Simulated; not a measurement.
# SnGe (model cell, started as wurtzite): from the cell to its phonons, part 2 of 2

Wanted: phonon frequencies of SnGe (model cell, started as wurtzite) and what follows from them.

DFT LDA, scalar-relativistic, plane waves, PAW.

So far: Set-up; Relaxation. The relaxed cell has a = 4.268, c = 7.027 Å (conventional setting).

The structure was built from a prototype and need not be the compound's stable phase.

### 3. Tight relaxation

Phonons need a cell at rest on their own settings, so the relaxation is repeated with tight tolerances on forces and stress, using the mesh and the filling of the phonon run that follows.

input.yaml

```yaml
crystal:
  lattice:
    - [4.2680964251, -2.9401e-06, 0.0]
    - [-2.1340456663, 3.6962814, 0.0]
    - [0.0, 0.0, 7.0274516333]
  atoms:
    - { symbol: Ge, position: [0.3333333333, 0.6666666667, 0.0003076193] }
    - { symbol: Ge, position: [0.6666666667, 0.3333333333, 0.5003076193] }
    - { symbol: Sn, position: [0.3333333333, 0.6666666667, 0.3746923807] }
    - { symbol: Sn, position: [0.6666666667, 0.3333333333, 0.8746923807] }
kpoints:
  mp_grid: { grid: [12, 12, 6] }
hamiltonian:
  xc: lda
scf:
  occupations: { method: methfessel_paxton, width: 0.15 }
output:
  forces: true
  stress: true
  eigenvalues: true
relax:
  adjacent_minimum: "off"
  f_tol: 0.001
  max_steps: 60
  cell: { stress_tol: 0.01 }
```

On the command line:

```console
dft run input.yaml --threads 4 --pin off --max-ram 7168MiB --backend cpu --events-out ev --progress --plain --runs-dir out
```

Numbers of over 12 decimals in the logs are rounded to 6 here.

Log:

```text
[...]
Crystal: 4 atoms, lattice volume = 110.866 Å³
Basis set: ecut = 420 eV, 2177 PW (Γ)
Bands: 34, of which v1, the nominal top of the filled ones, is band 28 counted from 1 (27 counted from 0)
Symmetry: 12 space group operations
[...]
k-points: 76 of 864 (time reversal used)
[...]
--- Relaxed structure (3 steps of the walk, 3 accepted, 1 SCFs on fresh bases) ---
[...]
cell:  # Å, volume = 110.8537 Å³
    - [4.268019, -2.9400749023317526e-6, 0]
    - [-2.134007, 3.696214, 0]
    - [0, 0, 7.026947]
  atoms:
    - { symbol: Ge, position: [0.333333, 0.666667, 0.000270503] }
    - { symbol: Ge, position: [0.666667, 0.333333, 0.500271] }
    - { symbol: Sn, position: [0.333333, 0.666667, 0.374729] }
    - { symbol: Sn, position: [0.666667, 0.333333, 0.874729] }
[key lines of the parts left out:]
SCF converged after 9 iterations
Free energy (F): -20190.279075 eV
Fermi energy:    8.169555 eV
P = ⅓ Tr σ = -0.0002 GPa (-0.002 kbar)
```

Run time: 24 s. Hardware: 4 threads of Arm Neoverse V2, shared host; peak memory 0.55 GiB; 92 s of CPU time.

Little changed from the start: no atom moved by 0.005 Å and no cell edge by 0.1 %.

Numbers from this step:

```yaml
pressure: -1.57e-4 GPa
volume_per_atom: 27.71 Å³
```

The largest force component left is 0.020 meV/Å and the pressure is 0.000 GPa, within the tolerances set. The cell now holds 27.71 Å³/atom.

### 4. Linear response at the zone centre

The zone centre comes first: it holds the modes that light can see, as far as symmetry allows. No field response is asked, since the mesh shows no gap.

input.yaml, the sections that differ from step 3:

```yaml
crystal:
  lattice:
    - [4.2680191662, -2.9401e-06, 0.0]
    - [-2.1340070369, 3.6962144918, 0.0]
    - [0.0, 0.0, 7.0269472293]
  atoms:
    - { symbol: Ge, position: [0.3333333333, 0.6666666667, 0.0002705026] }
    - { symbol: Ge, position: [0.6666666667, 0.3333333333, 0.5002705026] }
    - { symbol: Sn, position: [0.3333333333, 0.6666666667, 0.3747294974] }
    - { symbol: Sn, position: [0.6666666667, 0.3333333333, 0.8747294974] }
output:
  eigenvalues: true
phonons:
  method: dfpt
# kpoints, hamiltonian, scf: as in step 3
# relax: removed
```

Log:

```text
[...]
Crystal: 4 atoms, lattice volume = 110.854 Å³
Basis set: ecut = 420 eV, 2177 PW (Γ), exchange–correlation on 60×60×96 points (8 copies of the dense FFT grid, shifted against one another)
Bands: 34, of which v1, the nominal top of the filled ones, is band 28 counted from 1 (27 counted from 0)
Symmetry: 12 space group operations
k-points: 242 of 864 (irreducible under 2 space group operations, time reversal used)
[...]
SCF iter   1: F=—  HF=-20190.288019 eV  |F-HF|=—  |Δ(HF+E_count)|=         —  Δρ=5.58e-3  dr2=1.43e-2  ethr=1.77e-3  ⟨swp⟩=6.2  Hψ=34094  notcnv=0
[...]
SCF iter  12: F=-20190.279076 eV  HF=-20190.279076 eV  |F-HF|=0.00e0  |Δ(HF+E_count)|=  3.64e-12  S|Δr|=    0.00e0  Δρ=2.71e-8  dr2=9.13e-13  ethr=1.00e-12  ⟨swp⟩=9.9  Hψ=37571  notcnv=0
SCF 1 converged in 12 iterations: F = -20190.279076 eV  dr2 = 9.13e-13
[...]
DFPT response loops at Γ: preconditioner auto → Kerker (q_TF=auto, 2.435 Å⁻¹) (partly filled bands, converged f_vac=0.068); β = 1.00, the filter's whole step (`scf.mixing.beta` (0.50) is not read by the response loops under this deck's `scf.mixing.preconditioner`; to damp them name `kerker` or `kerker_dos`, under which they read `scf.mixing.beta`, and type it under 1.00, their step now; both keys bind the ground state too); Broyden in place of MSR1
SCF converged after 12 iterations
[...]
Free energy (F): -20190.279076 eV
[...]
Internal energy: -20190.279516 eV  (E = F + TS)
E sigma→0 (E₀):  -20190.279186 eV
Entropy (-TS):   0.000440 eV (0.110 meV/atom)
Fermi energy:    8.169555 eV
[...]
--- Band table (eV; the first three rows and the last of 242) ---
  k-point 0: bands = [... 24 lower, 6.8179, 7.5338, 7.8698, 8.0582, 8.2777, 8.2777, 10.3194, 10.3194, ... 2 higher]
  k-point 1: bands = [... 24 lower, 6.8861, 6.8861, 7.9492, 8.1194, 8.1194, 8.8730, 10.4773, 10.4773, ... 2 higher]
  k-point 2: bands = [... 24 lower, 7.0849, 7.0849, 7.7686, 7.7686, 8.1832, 8.9451, 10.8477, 10.8477, ... 2 higher]
  k-point 241: bands = [... 24 lower, 4.7794, 4.7794, 6.0899, 6.0899, 9.4946, 9.4946, 11.9449, 11.9449, ... 2 higher]
--- Phonons (Γ-DFPT): 4 representative perturbations + reference, on 242 of 864 k-points (Σ response iterations 12) ---
  k mesh reduced under 2 symmetry operations, with k and −k counted as one. Each operation leaves every solved perturbation unchanged. A smaller set is not used because it would not reduce the number of displacements times k-points to solve
  ASR residual: 6.261e-5 → 0.000e0 eV/Å²; symmetrization residual: 1.985e-4 eV/Å²
  ASR residual per site (eV/Å²): 6.26e-5 6.26e-5 3.66e-5 3.66e-5
  Γ frequencies (cm⁻¹): 0.00 0.00 0.00 36.97 36.97 158.23 207.70 226.98 226.98 237.22 237.22 238.26
  non-analytic LO–TO correction: not included (Born effective charges unavailable; polar crystals: no LO–TO splitting at Γ)
```

Run time: 1.9 min. Hardware: 4 threads; peak memory 3 GiB.

This step gave:

* sum-rule residual before enforcement: 6.26e-5 eV/Å²
* point group: 6mm
* highest optical mode at the zone centre (no LO-TO term): 238.3 cm⁻¹
* lowest optical zone-centre mode: 36.97 cm⁻¹

Patterns of degenerate modes are one choice out of their space. Modes at Γ, with each element's share of the kinetic energy:

```
mode  frequency (cm⁻¹)  symmetry  Ge %  Sn %
   1               0.0  acoustic    38    62
   2               0.0  acoustic    38    62
   3               0.0  acoustic    38    62
   4              37.0        E2    37    63
   5              37.0        E2    37    63
   6             158.2        B1     9    91
   7             207.7        B1    91     9
   8             227.0        E2    62    38
   9             227.0        E2    62    38
  10             237.2        E1    62    38
  11             237.2        E1    62    38
  12             238.3        A1    62    38
```

Displacements in mode 5 (37.0 cm⁻¹), the largest set to 1:
```
Ge1  0.99 -0.16  0.00
Ge2 -0.99  0.16  0.00
Sn3 -1.00  0.16  0.00
Sn4  1.00 -0.16  0.00
```

Displacements in mode 10 (237.2 cm⁻¹), the largest set to 1:
```
Ge1  1.00  0.00  0.00
Ge2  1.00  0.00  0.00
Sn3 -0.61  0.00  0.00
Sn4 -0.61  0.00  0.00
```

Before it was imposed, the acoustic sum rule was missed by 6.3e-5 eV/Å². Small misses are needed for a sound result but don't prove that mesh and cutoff are converged. The lowest optical mode is real, 37.0 cm⁻¹.

### 5. Response at finite wavevector

The mesh has a single point along some directions, so zone-edge points there are not solved. Linear response on a 2×2×1 q mesh gives force constants as far as a supercell of that size would.

Edit input.yaml of step 4 so:

```diff
@@ -20 +20,9 @@
   method: dfpt
+  qmesh: [2, 2, 1]
+  temperatures: { t_max: 1000, t_step: 50 }
+  qpath:
+    path:
+      - [[0.0, 0.0, 0.0], [0.5, 0.0, 0.0], [0.33333333, 0.33333333, 0.0], [0.0, 0.0, 0.0], [0.0, 0.0, 0.5], [0.5, 0.0, 0.5], [0.33333333, 0.33333333, 0.5], [0.0, 0.0, 0.5]]
+      - [[0.5, 0.0, 0.5], [0.5, 0.0, 0.0]]
+      - [[0.33333333, 0.33333333, 0.5], [0.33333333, 0.33333333, 0.0]]
+    npoints: 10
```

Log:

```text
[...]
Crystal: 4 atoms, lattice volume = 110.854 Å³
Basis set: ecut = 420 eV, 2177 PW (Γ), exchange–correlation on 60×60×96 points (8 copies of the dense FFT grid, shifted against one another)
Bands: 34, of which v1, the nominal top of the filled ones, is band 28 counted from 1 (27 counted from 0)
Symmetry: 12 space group operations
k-points: 76 of 864 (time reversal used)
[...]
SCF iter   1: F=—  HF=-20190.288032 eV  |F-HF|=—  |Δ(HF+E_count)|=         —  Δρ=5.58e-3  dr2=1.43e-2  ethr=1.77e-3  ⟨swp⟩=6.2  Hψ=10678  notcnv=0
[...]
SCF iter  12: F=-20190.279076 eV  HF=-20190.279076 eV  |F-HF|=7.28e-12  |Δ(HF+E_count)|=  1.82e-11  S|Δr|=    0.00e0  Δρ=2.67e-8  dr2=8.97e-13  ethr=1.00e-12  ⟨swp⟩=9.6  Hψ=11617  notcnv=0
SCF 1 converged in 12 iterations: F = -20190.279076 eV  dr2 = 8.97e-13
[...]
phonons: the bands overlap, so this run is a metal and interpolates without the dipole-dipole term. If the crystal is really an insulator or semiconductor, its LO-TO splitting is missing
NSCF: frozen V_eff on 76 k-points
[...]
DFPT response loops at q = (0, 0, 0) (fractional): preconditioner auto → Kerker (q_TF=auto, 2.435 Å⁻¹) (partly filled bands, converged f_vac=0.068); β = 1.00, the filter's whole step (`scf.mixing.beta` (0.50) is not read by the response loops under this deck's `scf.mixing.preconditioner`; to damp them name `kerker` or `kerker_dos`, under which they read `scf.mixing.beta`, and type it under 1.00, their step now; both keys bind the ground state too); Broyden in place of MSR1
[...]
SCF converged after 12 iterations
[...]
Free energy (F): -20190.279076 eV
[...]
Internal energy: -20190.279516 eV  (E = F + TS)
E sigma→0 (E₀):  -20190.279186 eV
Entropy (-TS):   0.000440 eV (0.110 meV/atom)
Fermi energy:    8.169555 eV
[...]
--- Band table (eV; the first three rows and the last of 76) ---
  k-point 0: bands = [... 24 lower, 6.8179, 7.5338, 7.8698, 8.0582, 8.2777, 8.2777, 10.3194, 10.3194, ... 2 higher]
  k-point 1: bands = [... 24 lower, 6.8861, 6.8861, 7.9492, 8.1194, 8.1194, 8.8730, 10.4773, 10.4773, ... 2 higher]
  k-point 2: bands = [... 24 lower, 7.0849, 7.0849, 7.7686, 7.7686, 8.1832, 8.9451, 10.8477, 10.8477, ... 2 higher]
  k-point 75: bands = [... 24 lower, 4.3067, 4.3067, 6.3234, 6.3234, 9.2456, 9.2456, 11.9041, 11.9041, ... 2 higher]
--- Phonons (Γ-DFPT): 4 representative perturbations + reference (Σ response iterations 12) ---
  ASR residual: 4.257e-5 → 0.000e0 eV/Å²; symmetrization residual: 1.029e-5 eV/Å²
  ASR residual per site (eV/Å²): 4.26e-5 4.26e-5 2.50e-5 2.50e-5
[...]
--- Phonons (arbitrary-q DFPT): 2 irreducible q on the 2×2×1 mesh ---
  q = [0.0000, 0.0000, 0.0000] (star 1, of the zone-centre solve; hermiticity 9.77e-7, symmetrization 4.88e-7): 0.00 0.00 0.00 36.97 36.97 158.23 207.70 226.98 226.98 237.22 237.22 238.26
  q = [0.0000, -0.5000, 0.0000] (star 3, 6 solved perturbations in 2228 linear systems a pass and spin channel, the states on 436 of 864 k-point pairs; hermiticity 2.62e-6, symmetrization 1.88e-6): 39.94 47.16 69.00 72.28 132.84 150.75 195.77 202.39 222.93 226.25 231.44 233.44
  sum rule: each row above includes the acoustic sum rule's correction from the zone centre's row sums; it moved no ω² by more than (0.40 cm⁻¹)²
  mesh force constants: q→R imaginary residual 1.83e-17; ASR residual 4.257e-5 → 0.000e0 eV/Å²; symmetrization residual 1.066e-14 eV/Å²
  interpolated dispersion: 93 rows × 12 modes
  density of states and harmonic sums: on the 18×18×9 q-mesh, interpolated from the force constants of a 2×2×1 supercell (no non-analytic term)
  largest difference from the sums on the solved wave vectors: F 1.72e-1 eV, S 2.36e-4 and C_V 6.45e-5 eV/K
  zero-point energy: 0.111776 eV/cell   skipped modes (ω ≤ 0): 3   left out of the sums: 8.57e-5 of the cell's modes: C_V's classical limit lies that fraction below 3 k_B per atom; for a crystal, a wire or a layer, F and S can be off by more, and a phonons.interpolated_qmesh denser along its periods is the remedy for the sampling
```

The job ended after 4.9 min (4 threads; peak memory 3.7 GiB; 19 min of CPU time).

This step gave:

- sum-rule residual before enforcement: 4.26e-5 eV/Å²
- lowest mode on the q mesh (acoustic modes at Γ apart): 36.97 cm⁻¹
- highest frequency at a solved wavevector (no LO-TO term at Γ): 238.3 cm⁻¹

Frequencies (cm⁻¹) solved at each irreducible wavevector; negative means imaginary. Frequencies by wavevector, by row:

```
q in reciprocal lattice units  star  mode 1  mode 2  mode 3  mode 4  mode 10  mode 11  mode 12
                        0 0 0     1       0       0       0      37    237.2    237.2    238.3
                     0 -0.5 0     3    39.9    47.2      69    72.3    226.2    231.4    233.4
```

Symmetry leaves 2 wavevectors to solve. The lowest mode among them, the acoustic zeros apart, lies at Γ and is real, 37.0 cm⁻¹.

### 6. Another isotope, element Ge, natural mass 72.63 amu

An isotope changes the mass and not the force constants, so no new electronic calculation is needed; the shifts show which modes move this element.

The same force constants with the mass of Ge changed from 72.630 to 75.921 u (phonopy, no LO-TO term). Both lists are sorted by frequency; levels can cross, so a row need not hold one and the same mode. Modes under 3 cm⁻¹ are left out. Isotope shifts, by row:

```
       q  rank  natural mass (cm⁻¹)  changed mass (cm⁻¹)
   0 0 0     4                36.97                36.66
   0 0 0     5                36.97                36.66
   0 0 0     6                158.2                157.9
   0 0 0     7                207.7                203.6
   0 0 0     8                  227                223.9
   0 0 0     9                  227                223.9
   0 0 0    10                237.2                  234
   0 0 0    11                237.2                  234
   0 0 0    12                238.3                  235
0 -0.5 0     1                39.94                39.61
0 -0.5 0     2                47.16                46.77
0 -0.5 0     3                   69                68.47
0 -0.5 0     4                72.28                71.73
0 -0.5 0     5                132.8                  132
0 -0.5 0     6                150.8                150.5
0 -0.5 0     7                195.8                191.8
0 -0.5 0     8                202.4                199.2
0 -0.5 0     9                222.9                219.8
0 -0.5 0    10                226.2                  223
0 -0.5 0    11                231.4                228.3
0 -0.5 0    12                233.4                230.1
```

A mode of this element alone would shift by -2.19 %. The highest zone-centre frequency without the field goes from 238.3 to 235.0 cm⁻¹ (-1.4 %). The product of the frequency ratios over all optical modes at Γ is 0.898; the product rule, (m/m′)^(3k/2) (M′/M)^(3/2) with k = 2 such atoms and M the mass of the cell, gives 0.898.

### 7. Another isotope, element Sn, natural mass 118.71 amu

The same for Sn, from 118.71 to 123.91 u.

A mode of this element alone would shift by -2.12 %. The highest zone-centre frequency without the field goes from 238.3 to 236.3 cm⁻¹ (-0.8 %). The product of the frequency ratios over all optical modes at Γ is 0.915; the product rule, (m/m′)^(3k/2) (M′/M)^(3/2) with k = 2 such atoms and M the mass of the cell, gives 0.915.

### 8. Results

```json
{
  "space group after relaxation (within 0.01 Å)": "P6_3mc",
  "volume per atom": "27.7 Å³",
  "electronic character": "no gap on this mesh",
  "highest optical mode at the zone centre (no LO-TO term)": "238 cm⁻¹",
  "lowest optical zone-centre mode": "37.0 cm⁻¹",
  "lowest mode on the q mesh (acoustic modes at Γ apart)": "37.0 cm⁻¹",
  "imaginary modes on the 2×2×1 q mesh": "none"
}
```

What this shows: The structure is a minimum as far as tested: no mode is imaginary at the 2 irreducible wavevectors of the 2×2×1 mesh, and the softest away from the acoustic zeros lies at 37 cm⁻¹. The optical modes at Γ span 37 to 238 cm⁻¹. The q mesh is too sparse to interpolate, so only the solved wavevectors are given. Where the functional closes the gap at Γ, the partly filled states at that one point of a Γ-centred mesh soften the zone-centre modes by up to a few per cent. With no gap, or one that is small against the smearing, the frequencies hang on the k mesh and the smearing, most of all near Kohn anomalies. Spin-orbit coupling is left out, which can matter for the heavy elements here. The starting cell was built on a prototype and not taken from a measurement, so the phase need not exist. These are harmonic frequencies at zero temperature: anharmonic shifts, linewidths and thermal expansion are left out.

[Logs are printed without paths, hosts, clocks, repeated set-up lines and the standing remarks that a program may print on its own settings, such as how far it seeks lower states.]

[Hosts, paths, dates, database ids (printed as entryN), source tags and the programs' standing remarks are cut or masked in the printed files.]
